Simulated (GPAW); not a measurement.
## H-SiSi-Cl chair monolayer: dipole along the normal against field, fitted and tested on a withheld row

System: H-SiSi-Cl chair monolayer, 1 Cl, 2 Si and 1 H in the cell. Cell as run: a = 3.917, b = 3.917, c = 22.310 Å, angles 90.0, 90.0, 120.0°, 4 atoms. From the study “H-SiSi-Cl chair monolayer in an electric field”.

Method: GPAW, PAW setups; layer in a repeated cell with vacuum, relaxation of atoms and in-plane cell; induced dipole against applied field (GPAW 26.7.0). Settings shared by all rows: cutoff 500 eV. The levels nearest the Fermi level on the mesh lie 1.83 eV apart, so the slab is gapped there: the smearing puts the Fermi level inside the gap, and from either face the ionisation energy is the work function plus 0.91 eV. Both are Kohn-Sham levels on the mesh, and semilocal gaps are too small, so the affinity tends to come out too large and the ionisation energy too small. The relaxation of atoms and cell ran in a fully periodic cell without the dipole layer, so the atoms of this polar layer felt a small spurious field. The layer's cell and atoms come from the relaxation; spin-orbit coupling and temperature are left out.

The table, with one value held back:

```
field (V/Å)  dipole along the normal (e·Å)
       -0.2                         0.0166
       -0.1                         0.0508
      -0.05                         0.0679
          0                         0.0848
       0.05                              ?
        0.1                         0.1190
        0.2                         0.1530
        0.3                         0.1870
```

Choose a law, fit it, and give the withheld dipole along the normal (field = 0.05 V/Å).

**Law.** In a weak field the induced dipole is proportional to the field, so the points should lie on a straight line whose intercept is the permanent dipole. In symbols, p = c0 + c1 F, with dipole along the normal in e·Å.

**Fit.** Least squares on 7 rows: the means are 0.0357143 for F and 0.0970143 for the value; the sums about the means are Sxx = 0.183571 and Sxy = 0.0625514. So c1 = Sxy/Sxx = 0.340747 and c0 = 0.0970143 − c1 × 0.0357143 = 0.084845.

| field (V/Å) | computed | fit | computed − fit |
| --- | --- | --- | --- |
| -0.2 | 0.0166 | 0.01670 | -0.00010 |
| -0.1 | 0.0508 | 0.05077 | 0.00003 |
| -0.05 | 0.0679 | 0.06781 | 0.00009 |
| 0 | 0.0848 | 0.08485 | -0.00005 |
| 0.1 | 0.1190 | 0.11892 | 0.00008 |
| 0.2 | 0.1530 | 0.15299 | 0.00001 |
| 0.3 | 0.1870 | 0.18707 | -0.00007 |

The slope, 0.341 e Å²/V, is the response of the cell; times 14.40 eV Å it is a polarisability volume α of 4.91 Å³. Over the cell's area of 13.29 Å², 4πα/A = 4.64 Å, which in a slab model is d (1 − 1/ε).

**Prediction.** At field = 0.05 V/Å the law predicts 0.10188 e·Å. The computed value is 0.1020 e·Å, 0.00012 above the prediction (0.1 % of it). The row lies between fitted rows, so this is an interpolation. The miss is 1.7 times the rms residual of the fit, 0.00007.

Measured cost of this study's runs, whether or not they are used above (GPAW, whole script, PBE, Si2HCl, 4 atoms, k-mesh 9×9, cutoff 500 eV): 8 runs, 34 s to 1.8 min each, on 1 thread of Arm Neoverse V1, shared host.

[Logs are printed without paths, hosts, clocks, repeated set-up lines and the standing remarks that a program may print on its own settings, such as how far it seeks lower states.]

[Hosts, paths, dates, database ids (printed as entryN), source tags and the programs' standing remarks are cut or masked in the printed files.]
